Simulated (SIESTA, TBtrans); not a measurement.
## Green-function transport: 5 atomic layers of AlAs(001), As-terminated, between Au(100) leads (relaxed at zero bias, lead layers held)

Aim: how much does the transmission of 5 atomic layers of AlAs(001), As-terminated, between Au(100) leads (relaxed at zero bias, lead layers held) hang on the level of theory, and what does each level cost? The current runs along the third cell vector; the first and last atoms are layers of the leads.

Method: PBE, numerical atomic orbitals (DZP), PseudoDojo norm-conserving files converted to PSML; other levels are named step by step, in the first sound run; inputs show where later runs differ, in SIESTA 5.4.2 and TBtrans 5.4.2.

Report form: the programs' logs are mostly left out.

**1. Starting point**

The cell holds 31 atoms: 26 Au, 3 As and 2 Al. Cell: a = 4.170 Å, b = 4.170 Å, c = 33.805 Å, α = 90.0°, β = 90.0°, γ = 90.0°. Regions: left electrode layer, 8 atoms (8 Au); scattering region, 15 atoms (10 Au, 3 As and 2 Al); right electrode layer, 8 atoms (8 Au). The structure's axis is c.

**2. Relaxation with the leads held**

The cell was put together by a script, and a conductance hangs on how the channel binds, so the channel relaxes first, in a cell of fixed length. The input lists the atoms that are held; the electrode layers are among them, since they must match the electrode run.

The input, RELAX.fdf:

```
SystemLabel RELAX
NumberOfAtoms 31
NumberOfSpecies 3
%block ChemicalSpeciesLabel
  1 79 Au
  2 33 As
  3 13 Al
%endblock ChemicalSpeciesLabel
LatticeConstant 1.0 Ang
%block LatticeVectors
  4.170000 0.000000 0.000000
  0.000000 4.170000 0.000000
  0.000000 0.000000 33.805498
%endblock LatticeVectors
AtomicCoordinatesFormat Ang
%block AtomicCoordinatesAndAtomicSpecies
  0.000000 0.000000 1.042500 1
  2.085000 2.085000 1.042500 1
  2.085000 0.000000 3.127500 1
  0.000000 2.085000 3.127500 1
  0.000000 0.000000 5.212500 1
  2.085000 2.085000 5.212500 1
  2.085000 0.000000 7.297500 1
  0.000000 2.085000 7.297500 1
  0.000000 0.000000 9.382500 1
  2.085000 2.085000 9.382500 1
  2.085000 0.000000 11.467500 1
  0.000000 2.085000 11.467500 1
  0.000000 0.000000 13.070521 2
  2.085000 0.000000 14.465385 3
  2.085000 2.085000 15.860249 2
  0.000000 2.085000 17.255113 3
  0.000000 0.000000 18.649977 2
  2.085000 0.000000 20.252998 1
  0.000000 2.085000 20.252998 1
  0.000000 0.000000 22.337998 1
  2.085000 2.085000 22.337998 1
  2.085000 0.000000 24.422998 1
  0.000000 2.085000 24.422998 1
  0.000000 0.000000 26.507998 1
  2.085000 2.085000 26.507998 1
  2.085000 0.000000 28.592998 1
  0.000000 2.085000 28.592998 1
  0.000000 0.000000 30.677998 1
  2.085000 2.085000 30.677998 1
  2.085000 0.000000 32.762998 1
  0.000000 2.085000 32.762998 1
%endblock AtomicCoordinatesAndAtomicSpecies
XC.Functional GGA
XC.Authors PBE
PAO.BasisSize DZP
PAO.EnergyShift 0.01 Ry
PAO.SplitNorm 0.15
Mesh.Cutoff 200 Ry
ElectronicTemperature 1200 K
Spin non-polarized
MaxSCFIterations 100
SCF.MustConverge false
SCF.DM.Tolerance 0.001
SCF.H.Tolerance 0.01 eV
SCF.Mixer.Method Pulay
SCF.Mixer.Weight 0.1
SCF.Mixer.History 8
WriteMullikenPop 1
%block kgrid.MonkhorstPack
  3 0 0 0.0
  0 3 0 0.0
  0 0 1 0.0
%endblock kgrid.MonkhorstPack
MD.TypeOfRun Broyden
MD.Steps 14
MD.MaxForceTol 0.1 eV/Ang
MD.MaxDispl 0.15 Ang
Geometry.Must.Converge false
WriteForces true
WriteMDXmol true
%block Geometry.Constraints
  atom [1 -- 8]
  atom [24 -- 31]
%endblock Geometry.Constraints
```

Launch:

```console
> OMP_NUM_THREADS=1 mpirun -n 4 siesta RELAX.fdf > relax.out
```

Run time: 2.8 min. Hardware: 4 MPI ranks of Intel Xeon Platinum 8252C at 3.80GHz (Skylake/Cascade Lake), shared host; peak memory 0.99 GiB.

Relaxation path:

```
step  energy less that of the first step (eV)
   1                                   0.0000
   2                                  -0.0998
   3                                  -0.2626
   4                                  -0.2947
   5                                  -0.3442
   6                                  -0.3473
```

The atoms that moved most (Å):

```
atom     dx     dy      dz  length
Au11  0.000  0.000  -0.188   0.188
Au19  0.000  0.000   0.187   0.187
As13  0.000  0.000   0.116   0.116
As17  0.000  0.000  -0.110   0.110
Au21  0.000  0.000   0.067   0.067
Au10  0.000  0.000  -0.061   0.061
Au18  0.000  0.000  -0.059   0.059
Au12  0.000  0.000   0.057   0.057
```

The relaxed structure:

```xyz
31
Lattice="4.1700 0.0000 0.0000 0.0000 4.1700 0.0000 0.0000 0.0000 33.8055" Properties=species:S:1:pos:R:3 pbc="T T T"
Au    0.0000    0.0000    1.0425
Au    2.0850    2.0850    1.0425
Au    2.0850    0.0000    3.1275
Au    0.0000    2.0850    3.1275
Au    0.0000    0.0000    5.2125
Au    2.0850    2.0850    5.2125
Au    2.0850    0.0000    7.2975
Au    0.0000    2.0850    7.2975
Au    0.0000    0.0000    9.3391
Au    2.0850    2.0850    9.3211
Au    2.0850    0.0000   11.2796
Au    0.0000    2.0850   11.5242
As    0.0000    0.0000   13.1861
Al    2.0850    0.0000   14.5195
As    2.0850    2.0850   15.8642
Al    0.0000    2.0850   17.2045
As    0.0000    0.0000   18.5404
Au    2.0850    0.0000   20.1939
Au    0.0000    2.0850   20.4399
Au    0.0000    0.0000   22.3868
Au    2.0850    2.0850   22.4052
Au    2.0850    0.0000   24.4469
Au    0.0000    2.0850   24.4548
Au    0.0000    0.0000   26.5080
Au    2.0850    2.0850   26.5080
Au    2.0850    0.0000   28.5930
Au    0.0000    2.0850   28.5930
Au    0.0000    0.0000   30.6780
Au    2.0850    2.0850   30.6780
Au    2.0850    0.0000   32.7630
Au    0.0000    2.0850   32.7630
```

This step gave:

- free energy: -113598.6983 eV
- Fermi energy: -1.899 eV
- orbitals: 574
- largest force component on a free atom: 0.09382 eV/Å
- geometry steps: 7

The path lists 6 of the run's 7 geometries; the energy of the last one is missing from the table. From the first geometry to the last the energy changes by -0.354 eV.

**3. One principal layer of the lead**

This step: PBE, numerical atomic orbitals (DZP), PseudoDojo norm-conserving files converted to PSML; periodic bulk run (SIESTA 5.4.2).

System of this step: principal layer of the lead. The cell holds 8 atoms: 8 Au. Its edges and angles: a = 4.170 Å, b = 4.170 Å, c = 8.340 Å, α = 90.0°, β = 90.0°, γ = 90.0°. The structure's axis is c.

First the electrode alone: a periodic run of one principal layer, saved for the self-energies. Its Fermi level is the reference for all that follows.

The input, ELEC.fdf:

```
SystemLabel ELEC
NumberOfAtoms 8
NumberOfSpecies 3
%block ChemicalSpeciesLabel
  1 79 Au
  2 33 As
  3 13 Al
%endblock ChemicalSpeciesLabel
LatticeConstant 1.0 Ang
%block LatticeVectors
  4.170000 0.000000 0.000000
  0.000000 4.170000 0.000000
  0.000000 0.000000 8.340000
%endblock LatticeVectors
AtomicCoordinatesFormat Ang
%block AtomicCoordinatesAndAtomicSpecies
  0.000000 0.000000 1.042500 1
  2.085000 2.085000 1.042500 1
  2.085000 0.000000 3.127500 1
  0.000000 2.085000 3.127500 1
  0.000000 0.000000 5.212500 1
  2.085000 2.085000 5.212500 1
  2.085000 0.000000 7.297500 1
  0.000000 2.085000 7.297500 1
%endblock AtomicCoordinatesAndAtomicSpecies
XC.Functional GGA
XC.Authors PBE
PAO.BasisSize DZP
PAO.EnergyShift 0.01 Ry
PAO.SplitNorm 0.15
Mesh.Cutoff 300 Ry
ElectronicTemperature 300 K
Spin non-polarized
MaxSCFIterations 200
SCF.MustConverge true
SCF.DM.Tolerance 0.0001
SCF.H.Tolerance 0.001 eV
SCF.Mixer.Method Pulay
SCF.Mixer.Weight 0.05
SCF.Mixer.History 10
WriteMullikenPop 1
%block kgrid.MonkhorstPack
  6 0 0 0.0
  0 6 0 0.0
  0 0 12 0.0
%endblock kgrid.MonkhorstPack
Diag.ParallelOverK true
TS.HS.Save true
TS.DE.Save true
```

Launch:

```console
> OMP_NUM_THREADS=1 mpirun -n 4 siesta ELEC.fdf > periodic.lead.out
```

Elapsed: 16 s, on 4 MPI ranks; peak memory 0.82 GiB.

Numbers from this step:

```
free energy                                    : -32251.8585 eV
Fermi energy                                   : -1.556 eV
orbitals                                       : 152
largest coupling past the next principal layer : 0 eV
```

SIESTA lists orbital radii in bohr. The longest on the lead's atoms, 6.13 bohr, is 3.24 Å, so two such orbitals overlap up to 6.49 Å; the nearest atoms of layers two apart are 10.63 Å apart. The projectors of the pseudopotentials let the Hamiltonian reach a little farther than the overlap.

The open system couples each principal layer to its neighbours alone. The stored Hamiltonian has no element past the next layer.

**4. The junction at zero bias, case PBE, DZP, periodic**

This step: PBE, numerical atomic orbitals (DZP), PseudoDojo norm-conserving files converted to PSML; periodic run of the junction (SIESTA 5.4.2).

System of this step: 5 atomic layers of AlAs(001), As-terminated, between Au(100) leads as built, then relaxed. The cell holds 31 atoms: 26 Au, 3 As and 2 Al. Cell: a = 4.170 Å, b = 4.170 Å, c = 33.805 Å, α = 90.0°, β = 90.0°, γ = 90.0°. Regions: left electrode layer, 8 atoms (8 Au); scattering region, 15 atoms (10 Au, 3 As and 2 Al); right electrode layer, 8 atoms (8 Au). The structure's axis is c.

The junction runs as a periodic cell, and its Hamiltonian is saved for the transmission.

The input, DEV.fdf:

```
SystemLabel DEV
NumberOfAtoms 31
NumberOfSpecies 3
%block ChemicalSpeciesLabel
  1 79 Au
  2 33 As
  3 13 Al
%endblock ChemicalSpeciesLabel
LatticeConstant 1.0 Ang
%block LatticeVectors
  4.170000 0.000000 0.000000
  0.000000 4.170000 0.000000
  0.000000 0.000000 33.805498
%endblock LatticeVectors
AtomicCoordinatesFormat Ang
%block AtomicCoordinatesAndAtomicSpecies
  0.000000 0.000000 1.042500 1
  2.085000 2.085000 1.042500 1
  2.085000 0.000000 3.127500 1
  0.000000 2.085000 3.127500 1
  0.000000 0.000000 5.212500 1
  2.085000 2.085000 5.212500 1
  2.085000 0.000000 7.297500 1
  0.000000 2.085000 7.297500 1
  0.000000 0.000000 9.339099 1
  2.085000 2.085000 9.321102 1
  2.085000 0.000000 11.279575 1
  0.000000 2.085000 11.524235 1
  -0.000000 0.000000 13.186073 2
  2.085000 0.000000 14.519464 3
  2.085000 2.085000 15.864163 2
  -0.000000 2.085000 17.204542 3
  -0.000000 -0.000000 18.540351 2
  2.085000 0.000000 20.193854 1
  0.000000 2.085000 20.439947 1
  0.000000 0.000000 22.386804 1
  2.085000 2.085000 22.405243 1
  2.085000 0.000000 24.446928 1
  0.000000 2.085000 24.454781 1
  0.000000 0.000000 26.507998 1
  2.085000 2.085000 26.507998 1
  2.085000 0.000000 28.592998 1
  0.000000 2.085000 28.592998 1
  0.000000 0.000000 30.677998 1
  2.085000 2.085000 30.677998 1
  2.085000 0.000000 32.762998 1
  0.000000 2.085000 32.762998 1
%endblock AtomicCoordinatesAndAtomicSpecies
XC.Functional GGA
XC.Authors PBE
PAO.BasisSize DZP
PAO.EnergyShift 0.01 Ry
PAO.SplitNorm 0.15
Mesh.Cutoff 300 Ry
ElectronicTemperature 300 K
Spin non-polarized
MaxSCFIterations 200
SCF.MustConverge true
SCF.DM.Tolerance 0.0001
SCF.H.Tolerance 0.001 eV
SCF.Mixer.Method Pulay
SCF.Mixer.Weight 0.05
SCF.Mixer.History 10
WriteMullikenPop 1
%block kgrid.MonkhorstPack
  6 0 0 0.0
  0 6 0 0.0
  0 0 2 0.0
%endblock kgrid.MonkhorstPack
%block TS.Elecs
  Left
  Right
%endblock TS.Elecs
%block TS.Elec.Left
  HS ELEC.TSHS
  DM-init bulk
  chemical-potential Left
  semi-inf-direction -A3
  electrode-position 1
  bulk true
  Eta 0.0001 eV
  Out-of-core true
  tbt.Out-of-core false
%endblock TS.Elec.Left
%block TS.Elec.Right
  HS ELEC.TSHS
  DM-init bulk
  chemical-potential Right
  semi-inf-direction +A3
  electrode-position end -1
  bulk true
  Eta 0.0001 eV
  Out-of-core true
  tbt.Out-of-core false
%endblock TS.Elec.Right
%block TS.ChemPots
  Left
  Right
%endblock TS.ChemPots
%block TS.ChemPot.Left
  mu V/2
  contour.eq
    begin
      C-Left
      T-Left
    end
%endblock TS.ChemPot.Left
%block TS.Contour.C-Left
  part circle
  from -130.0 eV + V/2 to -10 kT + V/2
  points 40
  method g-legendre
%endblock TS.Contour.C-Left
%block TS.Contour.T-Left
  part tail
  from prev to inf
  points 10
  method g-fermi
%endblock TS.Contour.T-Left
%block TS.ChemPot.Right
  mu -V/2
  contour.eq
    begin
      C-Right
      T-Right
    end
%endblock TS.ChemPot.Right
%block TS.Contour.C-Right
  part circle
  from -130.0 eV - V/2 to -10 kT - V/2
  points 40
  method g-legendre
%endblock TS.Contour.C-Right
%block TS.Contour.T-Right
  part tail
  from prev to inf
  points 10
  method g-fermi
%endblock TS.Contour.T-Right
TS.Elecs.Neglect.Principal true
TS.Contours.Eq.Pole 2.5 eV
%block TS.Contours.nEq
  neq
%endblock TS.Contours.nEq
%block TS.Contour.nEq.neq
  part line
  from -|V|/2 - 5 kT to |V|/2 + 5 kT
  delta 0.02 eV
  method mid-rule
%endblock TS.Contour.nEq.neq
Diag.ParallelOverK true
SaveElectrostaticPotential true
DM.UseSaveDM true
SolutionMethod diagon
TS.HS.Save true
```

Launch:

```console
> OMP_NUM_THREADS=1 mpirun -n 4 siesta DEV.fdf > periodic.scf0.out
```

Elapsed: 3.6 min, on 4 MPI ranks; peak memory 1.3 GiB.

This step gave:

```
free energy  : -113599.7689 eV
Fermi energy : -1.996 eV
orbitals     : 574
lead step    : -0.01928 eV
```

This run is periodic; the leads' self-energies come in only at the next step. Counted from each run's Fermi level, the end layer's on-site energies lie 0.019 eV from those of the bulk electrode, a small step on average.

**5. T(E) at 0 V, case PBE, DZP, periodic**

This step: PBE, numerical atomic orbitals (DZP), PseudoDojo norm-conserving files converted to PSML; Hamiltonian of the periodic cell between leads' self-energies (TBtrans 5.4.2).

T(E) comes from the Green function of the saved Hamiltonian with both leads attached, energy by energy.

The input, TBT.fdf:

```
TS.Voltage 0 eV
TBT.HS DEV.TSHS
%block TBT.k
  12 0 0 0.0
  0 12 0 0.0
  0 0 1 0.0
%endblock TBT.k
%block TBT.Contour.line
  from -1.02 eV to 1.02 eV
  delta 0.04 eV
  method mid-rule
%endblock TBT.Contour.line
TBT.T.Bulk true
TBT.DOS.Gf true
TBT.T.Eig 0
TBT.Elecs.Eta 0.0001 eV
%include DEV.fdf
```

Launch:

```console
> OMP_NUM_THREADS=1 mpirun -n 4 tbtrans TBT.fdf > periodic.tbt0.out
```

Wall time 3.5 min (4 MPI ranks); peak memory 0.24 GiB.

Numbers from this step:

* transmission at the Fermi level: 0.3014
* open channels of the lead: 1.923
* conductance: 0.3118 G₀
* conductance per area: 1.39e14 S/m²

One spin. Table of transmission by energy, zero at the Fermi level:

```
energy (eV)  transmission
     -1.000         0.333
     -0.920         0.350
     -0.840         0.403
     -0.800         0.394
     -0.720         0.353
     -0.600         0.290
     -0.520         0.255
     -0.440         0.272
     -0.320         0.320
     -0.240         0.338
     -0.160         0.341
     -0.080         0.355
     -0.040         0.327
      0.000         0.301
      0.040         0.294
      0.080         0.319
      0.160         0.306
      0.240         0.384
      0.280         0.394
      0.320         0.355
      0.440         0.319
      0.520         0.310
      0.600         0.314
      0.720         0.332
      0.800         0.360
      0.920         0.401
      1.000         0.413
```

At the mean Fermi level; k in fractions of b1, b2. Transmission by k, the first 40 of 74 rows:

```
      k1       k2    weight         t
 -0.4167        0   0.01389    0.6754
 -0.3333        0   0.01389    0.5836
   -0.25        0   0.01389    0.6113
 -0.1667        0   0.01389     0.571
-0.08333        0   0.01389    0.4901
       0        0  0.006944    0.5754
     0.5        0  0.006944    0.7369
 -0.4167  0.08333   0.01389    0.3456
 -0.3333  0.08333   0.01389    0.2486
   -0.25  0.08333   0.01389     0.165
 -0.1667  0.08333   0.01389    0.5531
-0.08333  0.08333   0.01389    0.7106
       0  0.08333   0.01389     0.486
 0.08333  0.08333   0.01389    0.7106
  0.1667  0.08333   0.01389    0.5531
    0.25  0.08333   0.01389     0.165
  0.3333  0.08333   0.01389    0.2486
  0.4167  0.08333   0.01389    0.3456
     0.5  0.08333   0.01389    0.4099
 -0.4167   0.1667   0.01389    0.5296
 -0.3333   0.1667   0.01389    0.3711
   -0.25   0.1667   0.01389    0.2621
 -0.1667   0.1667   0.01389    0.1057
-0.08333   0.1667   0.01389    0.5755
       0   0.1667   0.01389    0.5753
 0.08333   0.1667   0.01389    0.5755
  0.1667   0.1667   0.01389    0.1057
    0.25   0.1667   0.01389    0.2621
  0.3333   0.1667   0.01389    0.3711
  0.4167   0.1667   0.01389    0.5296
     0.5   0.1667   0.01389     0.601
 -0.4167     0.25   0.01389   0.01166
 -0.3333     0.25   0.01389   0.01505
   -0.25     0.25   0.01389  0.003659
 -0.1667     0.25   0.01389    0.2561
-0.08333     0.25   0.01389    0.1686
       0     0.25   0.01389    0.6202
 0.08333     0.25   0.01389    0.1686
  0.1667     0.25   0.01389    0.2561
    0.25     0.25   0.01389  0.003659
```

Mulliken DOS an atom, one spin over height of the atomic layer and energy from the Fermi level.

Ten even steps from '0' (0.061 states/eV) to '9' (0.317 states/eV), each cell a mean:
```
2221012223
2221012223
2221012222
2221012222
2220002123
2220002123
2220002223
3341015588
2492029677
2371016322
2361016322
3471116333
3361016323
3350005332
3450005333
3471016433
3361016322
2340004322
2340004322
3461016433
3461016433
4440115433
```
Columns: height of the atomic layer (Å) from 9.33 to 24.5 (not evenly spaced); rows upwards: energy from the Fermi level (eV) from -1 to 1.

One spin. The open channels of the lead by energy, zero at the Fermi level:

```
energy (eV)  open channels of the lead
     -1.000                       1.62
     -0.920                       1.62
     -0.880                       1.56
     -0.800                       1.62
     -0.720                       1.67
     -0.640                       1.70
     -0.600                       1.70
     -0.520                       1.76
     -0.440                       1.78
     -0.360                       1.78
     -0.320                       1.76
     -0.240                       1.81
     -0.160                       1.81
     -0.120                       1.87
     -0.040                       1.92
      0.000                       1.92
      0.040                       1.92
      0.120                       1.87
      0.160                       1.92
      0.240                       1.92
      0.320                       1.98
      0.360                       1.98
      0.440                       1.98
      0.520                       1.92
      0.600                       1.98
      0.640                       1.98
      0.720                       2.01
      0.800                       2.06
      0.880                       2.06
      0.920                       2.06
      1.000                       2.15
```

One spin; device region. Table of density of states, device by energy, zero at the Fermi level; read off at these points:

```
energy (eV)  density of states, device (states/eV)
     -1.000                                   2.36
     -0.920                                   2.17
     -0.840                                   2.70
     -0.800                                   2.44
     -0.720                                   1.99
     -0.600                                   1.98
     -0.520                                   2.03
     -0.480                                   2.40
     -0.440                                   2.37
     -0.320                                   2.10
     -0.240                                   2.17
     -0.160                                   2.09
     -0.080                                   2.46
     -0.040                                   2.22
      0.000                                   2.06
      0.040                                   2.13
      0.160                                   2.14
      0.240                                   2.50
      0.280                                   5.39
      0.320                                   2.10
      0.440                                   1.75
      0.520                                   1.71
      0.600                                   1.71
      0.720                                   1.72
      0.800                                   1.74
      0.920                                   1.76
      1.000                                   1.81
```

The conductance is 0.312 G0. By hand: With G0 = 2e²/h = 77.48 µS, G = 0.312 × 77.48 µS = 24.2 µS, a resistance of 41.4 kΩ a cell. Per area that is a resistance of 0.00720 Ω µm², or 6.03 fΩ m² once the contact resistance of the lead's 1.916 channels (thermal mean) is taken off.

(Continued in part 2 of 2.)

[Logs are printed without paths, hosts, clocks, repeated set-up lines and the standing remarks that a program may print on its own settings, such as how far it seeks lower states.]

[Hosts, paths, dates, database ids (printed as entryN), source tags and the programs' standing remarks are cut or masked in the printed files.]
